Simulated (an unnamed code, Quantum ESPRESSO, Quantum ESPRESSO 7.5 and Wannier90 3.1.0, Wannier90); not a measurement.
**Ballistic channels from Wannier functions: zigzag Zn chain, bond 2.60 Å, width 1.6 Å**

Aim: a Wannier model and the conductance steps that follow from it, for this wire: zigzag Zn chain, bond 2.60 Å, width 1.6 Å.

Method: plane-wave DFT, PBE, PseudoDojo norm-conserving pseudopotentials (cross-check by the unnamed code with PAW datasets), in Quantum ESPRESSO 7.5 and Wannier90 3.1.0.

**1. The starting structure**

The cell holds 2 atoms: 2 Zn. Cell: a = 9.000 Å, b = 8.000 Å, c = 4.099 Å, α = 90.0°, β = 90.0°, γ = 90.0°. Vacuum lies along a and b. The structure's axis is c.

**2. SCF with pw.x**

Contents of scf.in:

```
&control
  prefix = 'scf'
  outdir = './out'
  pseudo_dir = './pseudo'
  calculation = 'scf'
  tprnfor = .true.
/
&system
  ibrav = 0
  nat = 2
  ntyp = 1
  ecutwfc = 76
  ecutrho = 304
  occupations = 'smearing'
  smearing = 'mv'
  degauss = 0.005
/
&electrons
  conv_thr = 1e-07
  mixing_beta = 0.4
  electron_maxstep = 120
  mixing_mode = 'local-TF'
/
ATOMIC_SPECIES
  Zn  65.3800  Zn.dojo-sr-pbe-0.4.1-standard.upf
CELL_PARAMETERS angstrom
  9.00000000000000 0.00000000000000 0.00000000000000
  0.00000000000000 8.00000000000000 0.00000000000000
  0.00000000000000 0.00000000000000 4.09878030638384
ATOMIC_POSITIONS crystal
  Zn  -0.088888888900 0.000000000000 0.000000000000
  Zn  0.088888888900 0.000000000000 0.500000000000
K_POINTS automatic
  1 1 16 0 0 0
```

The run is started by

```console
> OMP_NUM_THREADS=1 mpirun -n 4 pw.x -nk 1 -in scf.in > scf.out
```

Then come: full uniform mesh without symmetry; neighbour list from wannier90 -pp, with num_wann = 8; overlaps and projections; wannier functions and transport, with num_wann = 8; neighbour list from wannier90 -pp; localisation, bands and conductance; neighbour list from wannier90 -pp, with dist_cutoff = 9.02; localisation, bands and conductance, with dist_cutoff = 9.02; cross-check with the unnamed code. Settings of the main run: cutoff 76 Ry, smearing, Marzari-Vanderbilt smearing, smearing width 0.005 Ry, SCF threshold 1.00e-7 Ry, dojo-sr-pbe-0.4.1-standard potentials, 1×1×16 k-mesh, mpi ranks 4, pools 1, omp threads 1.

Before running: what should come out for the gap in the conductance, to one step of the energy grid?

The wire has no channel at the Fermi level: its conductance has a gap of 1.52 eV. Between -4 and 1.5 eV the channel count from Wannier functions equals that from the unnamed code's layer matching at 99 % of the energies; outside the frozen window the Wannier bands are not held to the plane-wave ones. The interpolated bands miss plane-wave levels by up to 0.07 eV between mesh points, so steps of the conductance can sit that far off.

```
open channels at the Fermi level, per spin             : 0
gap in the conductance, to one step of the energy grid : 1.52 eV
largest band misfit in the frozen window               : 0.0708 eV
channels at the Fermi level by unnamed                 : 0
```

The wire is perfect, so the conductance only counts bands: each channel, with its partner of the other spin, carries G₀ = 2e²/h. It was run without spin polarisation, which was not tested. It is as built, with forces up to 0.3 eV/Å; relaxing the bonds would move the band edges. A file of the PseudoDojo norm-conserving set has a known flaw or wants a higher cutoff, so those values deserve less trust.

Measured cost of this study's runs, whether or not they are used above (PBE, Zn), on shared hosts:

| program | run | atoms | k-mesh | cutoff | hardware | runs | wall time |
| --- | --- | --- | --- | --- | --- | --- | --- |
| unnamed code | SCF and transmission | 4 | 1×1×8 | 420 eV | 4 threads of Intel Xeon Platinum 8488C (Sapphire Rapids) | 1 | 32 s |

Each time is that of one step. Some steps read the files of earlier runs, which need not all be listed here.

[Logs are printed without paths, hosts, clocks, repeated set-up lines and the standing remarks that a program may print on its own settings, such as how far it seeks lower states.]

[Hosts, paths, dates, database ids (printed as entryN), source tags and the programs' standing remarks are cut or masked in the printed files.]

[Maps of the electrostatic potential energy from the unnamed code leave out the sawtooth potential of an applied field or a dipole correction, so their vacuum need not be flat; planar profiles and work functions include it.]
